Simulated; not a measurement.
# Simulated STM of Cr monolayer on Ru(0001), started ferromagnetic, part 4 of 4

What would an STM show on Cr monolayer on Ru(0001), started ferromagnetic at several biases?

Plane-wave DFT, PBE, built-in PAW (the session's first sound run).

So far, work function, upper face (eV): step 2 (relaxing the slab) 4.69; step 3 (images and spectra) 4.71.

## Step 5: The same run with other settings: efield.amplitude = -0.05

Level of this step: plane-wave DFT, PBE, built-in PAW; Tersoff-Hamann images.

Another changed input: it repeats the earlier run that gave the images with efield.amplitude to -0.05; its output block differs too.

input.yaml reads:

```yaml
crystal:
  lattice:
    - [5.4, 0.0, 0.0]
    - [1.35, 2.3382685902, 0.0]
    - [0.0, 0.0, 25.4920843836]
  atoms:
    - { symbol: Ru, position: [0.0, 0.0, 0.3334368376] }
    - { symbol: Ru, position: [0.5, 0.0, 0.3334368376] }
    - { symbol: Ru, position: [0.33333333, 0.66666667, 0.4173217003] }
    - { symbol: Ru, position: [0.83333333, 0.66666667, 0.4173217003] }
    - { symbol: Ru, position: [-5.7e-09, 5.7e-09, 0.500725299] }
    - { symbol: Ru, position: [0.4999999943, 5.7e-09, 0.500725299] }
    - { symbol: Ru, position: [0.33333333, 0.66666667, 0.5888069229] }
    - { symbol: Ru, position: [0.83333333, 0.66666667, 0.5888069229] }
    - { symbol: Cr, position: [-4.9e-09, 4.9e-09, 0.6657574141], spin: 3.0 }
    - { symbol: Cr, position: [0.4999999951, 4.9e-09, 0.6657574141], spin: 3.0 }
magnetization:
  spin_polarized: true
kpoints:
  mp_grid: { grid: [12, 24, 1] }
hamiltonian:
  xc: pbe
scf:
  occupations: { method: fermi_dirac, width: 0.05 }
  convergence: { dr2_threshold: 1.0e-09 }
  n_extra_bands: 22
efield:
  axis: 3
  dipole_correction: true
  ramp_position: 0.97
  ramp_width: 0.06
  amplitude: -0.05
output:
  band_densities: [{ e_range: [-0.7, 0] }, { e_range: [0, 0.7] }]
  write_potential: true
  write_density: true
  volumetric_format: npy
```

Launch:

```
$ dft run input.yaml --threads 4 --pin off --max-ram 6144MiB --backend cpu --events-out ev --progress --plain --runs-dir out
```

Numbers of over 12 decimals in the logs are rounded to 6 here.

Output:

```text
[...]
Crystal: 10 atoms, lattice volume = 321.880 Å³
Basis set: ecut = 420 eV, 6291 PW (Γ)
Bands: 100, of which v1, the nominal top of the filled ones, is band 78 counted from 1 (77 counted from 0)
Symmetry: 4 space group operations
k-points: 85 of 288 (time reversal used)
[...]
Starting moments: Σ|m| = 6 μB on 2 of 10 sites
[...]
SCF iter   1: F=—  HF=-53790.080705 eV  |F-HF|=—  |Δ(HF+E_count)|=         —  Δρ=8.34e-2 (↑8.34e-2 ↓4.66e-2)  dr2=5.24e1  dr2_m=7.49e0  M=1.269 μB ∫|m|=1.811 μB  β_m=0.38  ethr=3.10e-3  p=-0.041 e·Å  D=-2.31e-2 V/Å  ΔV_dip=0.59 eV  dr2_dipole=6.12e0  V_vac-E_F(+/−)=5.75/6.33 eV  ⟨swp⟩=8.0  Hψ=70199  notcnv=0  defer=197
[...]
SCF iter  19: F=-53780.039297 eV  HF=-53780.039297 eV  |F-HF|=2.11e-10  |Δ(HF+E_count)|=  1.02e-10  Δρ=1.29e-7 (↑1.23e-7 ↓1.29e-7)  dr2=2.06e-10  dr2_m=3.63e-11  M=0.000 μB ∫|m|=0.000 μB  ethr=1.00e-12  p=-0.017 e·Å  D=-9.69e-3 V/Å  ΔV_dip=0.25 eV  dr2_dipole=3.83e-11  V_vac-E_F(+/−)=4.42/5.35 eV  ⟨swp⟩=10.8  Hψ=61923  notcnv=0
SCF 1 converged in 19 iterations: F = -53780.039297 eV  dr2 = 2.06e-10
[...]
Symmetry: 2 space group operations
[...]
SCF iter   5: F=-53780.039297 eV  HF=-53780.039297 eV  |F-HF|=2.72e-9  |Δ(HF+E_count)|=   2.12e-9  Δρ=1.20e-7 (↑9.76e-8 ↓1.20e-7)  dr2=1.56e-10  dr2_m=7.01e-12  M=0.000 μB ∫|m|=0.000 μB  ethr=1.00e-12  p=-0.017 e·Å  D=-9.69e-3 V/Å  ΔV_dip=0.25 eV  dr2_dipole=1.29e-12  V_vac-E_F(+/−)=4.42/5.35 eV  ⟨swp⟩=1.3  Hψ=39863  notcnv=0
SCF 2 converged in 5 iterations: F = -53780.039297 eV  dr2 = 1.56e-10
[...]
Starting moments: Σ|m| = 34 μB on 10 of 10 sites
SCF iter   1: F=—  HF=-53775.562201 eV  |F-HF|=—  |Δ(HF+E_count)|=         —  Δρ=1.54e-1 (↑1.54e-1 ↓8.61e-2)  dr2=8.83e1  dr2_m=3.94e1  M=12.828 μB ∫|m|=12.872 μB  β_m=0.30  ethr=3.10e-3  p=-0.041 e·Å  D=-2.31e-2 V/Å  ΔV_dip=0.59 eV  dr2_dipole=1.21e1  V_vac-E_F(+/−)=5.58/6.16 eV  ⟨swp⟩=7.6  Hψ=79313  notcnv=0
[...]
SCF iter  40: F=-53780.039297 eV  HF=-53780.039297 eV  |F-HF|=5.09e-11  |Δ(HF+E_count)|=  8.73e-11  Δρ=1.35e-7 (↑1.35e-7 ↓1.19e-7)  dr2=1.82e-10  dr2_m=2.83e-11  M=0.000 μB ∫|m|=0.000 μB  ethr=1.00e-12  p=-0.017 e·Å  D=-9.69e-3 V/Å  ΔV_dip=0.25 eV  dr2_dipole=1.70e-12  V_vac-E_F(+/−)=4.42/5.35 eV  ⟨swp⟩=1.6  Hψ=46032  notcnv=0
SCF 3 converged in 40 iterations: F = -53780.039297 eV  dr2 = 1.82e-10
[...]
SCF converged after 19 iterations
Magnetization: 0.0001 μB (78.0000 up, 78.0000 down)
Absolute magnetization: 0.0001 μB (∫|ρ↑−ρ↓|, with the PAW one-centre terms)
[...]
Per-site moments (μB) at R_I (Å): [(3.8059529310536164e-6, 1.091587), (3.8059529310536156e-6, 1.091587), (8.754899083354375e-7, 1.087502), (8.754899083354374e-7, 1.087502), (-2.3064738716945755e-6, 1.087502), (-2.306473871694575e-6, 1.087502), (-3.7333392418686644e-7, 1.033556), (-3.73333924186866e-7, 1.033556), (1.5286801900228453e-5, 1.033556), (1.5286801900228453e-5, 1.033556)]
Free energy (F): -53780.039297 eV
[...]
Internal energy: -53779.955621 eV  (E = F + TS)
E sigma→0 (E₀):  -53779.997459 eV
Entropy (-TS):   -0.083676 eV (-8.368 meV/atom)
Fermi energy:    6.506337 eV
Dipole field:    D = -0.009696 V/Å  (p = -0.017247 e·Å, saw-weighted, corrected)
Work function:   not extracted (applied field tilts the vacuum); planar V_es + V_field profile in the machine report
[...]
--- Band table (eV; the first three rows and the last of 170) ---
  k-point 0 ↑: bands = [... 74 lower, 6.0534, 6.0558, 6.2837, 6.8615, 6.8615, 6.8837, 7.2748, 7.3795, ... 18 higher]
  k-point 1 ↑: bands = [... 74 lower, 6.0441, 6.0752, 6.2670, 6.6341, 6.8589, 6.9080, 7.1669, 7.1931, ... 18 higher]
  k-point 2 ↑: bands = [... 74 lower, 6.0207, 6.1137, 6.1806, 6.3331, 6.7282, 6.8462, 6.8579, 6.9435, ... 18 higher]
  k-point 84 ↓: bands = [... 74 lower, 6.0858, 6.0858, 6.5933, 6.5933, 6.7484, 6.7484, 7.4338, 7.4338, ... 18 higher]
--- Band densities, each state counted as filled ---
  window                                       electrons  max residual (eV)  cut levels
  e_range: [-0.7, 0]                 5.534722 + 5.534722             2.9e-6           0
  e_range: [0, 0.7]                  4.211806 + 4.211806             5.0e-4           0
```

The job ended after 14 min (4 threads of Arm Neoverse V2, shared host; peak memory 5 GiB).

Numbers from this step:

| Quantity | Value |
| --- | --- |
| energy at zero smearing | -53779.9975 eV |
| dipole along the normal | -0.01725 e·Å |
| decay constant at -0.7 V | 1.125 Å⁻¹ |
| decay constant at +0.7 V | 1.038 Å⁻¹ |

Tip height over the top atom over a1 and a2. Constant current at the density 1.018e-03 e/Å^3, sample bias -0.7 V.

Ten even steps from '0' (2.971 Å) to '9' (3.023 Å):
```
00246775310024677531
00246886420024688642
11246887531124688753
21246898642124689864
32346899753234689975
43346899864334689986
54456899975445689997
65456899986545689998
75556789987555678998
76556788887655678888
76556677777655667777
66555666666655566666
55555555555555555555
45555554444555555444
34555544333455554433
23455543222345554322
12456543211245654321
01356653100135665310
01356654200135665420
00246764200024676420
```
Columns: a1 from 0 to 0.95; rows upwards: a2 from 0 to 0.95.

Tip height over the top atom over a1 and a2. Constant current at the density 1.018e-03 e/Å^3, sample bias -0.7 V, tip polarisation 0.4 along the up spin.

Ten even steps from '_' (2.971 Å) to '@' (3.023 Å):
```
____::==**####++--..____::==**####++--..
____::==**%%%%**==::____::==**%%%%**==::
....::==**%%%%##++--....::==**%%%%##++--
::..::==**%%@@%%**==::..::==**%%@@%%**==
--::--==**%%@@@@##++--::--==**%%@@@@##++
==----==**%%@@@@%%**==----==**%%@@@@%%**
++====++**%%@@@@@@##++====++**%%@@@@@@##
**++==++**%%@@@@@@%%**++==++**%%@@@@@@%%
##++++++**##%%@@@@%%##++++++**##%%@@@@%%
##**++++**##%%%%%%%%##**++++**##%%%%%%%%
##**++++****##########**++++****########
****++++++**************++++++**********
++++++++++++++++++++++++++++++++++++++++
==++++++++++++========++++++++++++======
--==++++++++====------==++++++++====----
::--==++++++==--::::::--==++++++==--::::
..::==++**++==--::....::==++**++==--::..
__..--++****++--..____..--++****++--..__
__..--++****++==::____..--++****++==::__
____::==**##**==::______::==**##**==::__
```
Columns: a1 from 0 to 0.95; rows upwards: a2 from 0 to 0.95.

The tip height over the top atom is 3.00 Å all over the map of a1 and a2.

The tip height over the top atom is 3.00 Å all over the map of a1 and a2.

| quantity | this run | earlier run | difference |
| --- | --- | --- | --- |
| dipole along the normal (e·Å) | -0.01725 | 0.02579 | -0.043 |
| decay constant at -0.7 V (Å⁻¹) | 1.125 | 1.141 | -0.016 |
| corrugation at -0.7 V, setpoint from 3 Å (Å) | 0.05145 | 0.05188 | -4.4e-4 |
| corrugation at -0.7 V, setpoint from 3 Å, polarised tip (Å) | 0.05145 | 0.05188 | -4.4e-4 |
| decay constant at +0.7 V (Å⁻¹) | 1.038 | 1.054 | -0.016 |
| corrugation at +0.7 V, setpoint from 3 Å (Å) | 0.003801 | 0.003737 | 6.5e-5 |

The applied field differs between the two, so the dipoles differ in any case.

Besides the dipole, what moves beyond 0.01 in its unit (for the dipole 0.5 % and 5e-5 e·Å, for corrugations under 0.1 Å a tenth of their size): decay constant at +0.7 V (-0.0164 Å⁻¹) and decay constant at -0.7 V (-0.0157 Å⁻¹).

## Step 6: What came out

- work function: 4.71 eV
- filled states, sample bias -0.2 V, setpoint the mean density at 3 Å: corrugation 0.021 Å, highest over Ru
- filled states, sample bias -0.2 V, setpoint the mean density at 4.5 Å: corrugation 0.0038 Å, too flat to name a site
- filled states, sample bias -0.7 V, setpoint the mean density at 3 Å: corrugation 0.052 Å, highest over Ru
- filled states, sample bias -0.7 V, setpoint the mean density at 4.5 Å: corrugation 0.0081 Å, too flat to name a site
- filled states, sample bias -1.5 V, setpoint the mean density at 3 Å: corrugation 0.062 Å, highest over Ru
- filled states, sample bias -1.5 V, setpoint the mean density at 4.5 Å: corrugation 0.0095 Å, too flat to name a site
- empty states, sample bias +0.2 V, setpoint the mean density at 3 Å: corrugation 0.0032 Å, too flat to name a site
- empty states, sample bias +0.2 V, setpoint the mean density at 4.5 Å: corrugation 9.9e-4 Å, too flat to name a site
- empty states, sample bias +0.7 V, setpoint the mean density at 3 Å: corrugation 0.0037 Å, too flat to name a site
- empty states, sample bias +0.7 V, setpoint the mean density at 4.5 Å: corrugation 0.0011 Å, too flat to name a site
- empty states, sample bias +1.5 V, setpoint the mean density at 3 Å: corrugation 0.066 Å, highest over Cr
- empty states, sample bias +1.5 V, setpoint the mean density at 4.5 Å: corrugation 0.011 Å, highest over Cr

In words: The bright spots lie over Ru in the filled states and over Cr in the empty states, with corrugations from 9.9e-4 to 0.066 Å. Between 3 and 5 Å the density falls as exp(−2κz) with κ from 1.05 to 1.16 Å⁻¹, so the current drops by a factor of 8.2 to 10 per ångström. The Tersoff-Hamann model takes an s-wave tip and leaves out forces between tip and sample. The in-plane cell was held at the value typed in, not relaxed. The magnetic order is the one reached from the typed start; other orders were not compared. Spin-orbit coupling is left out, which matters for the bands of elements this heavy.

[Logs are printed without paths, hosts, clocks, repeated set-up lines and the standing remarks that a program may print on its own settings, such as how far it seeks lower states.]

[Hosts, paths, dates, database ids (printed as entryN), source tags and the programs' standing remarks are cut or masked in the printed files.]
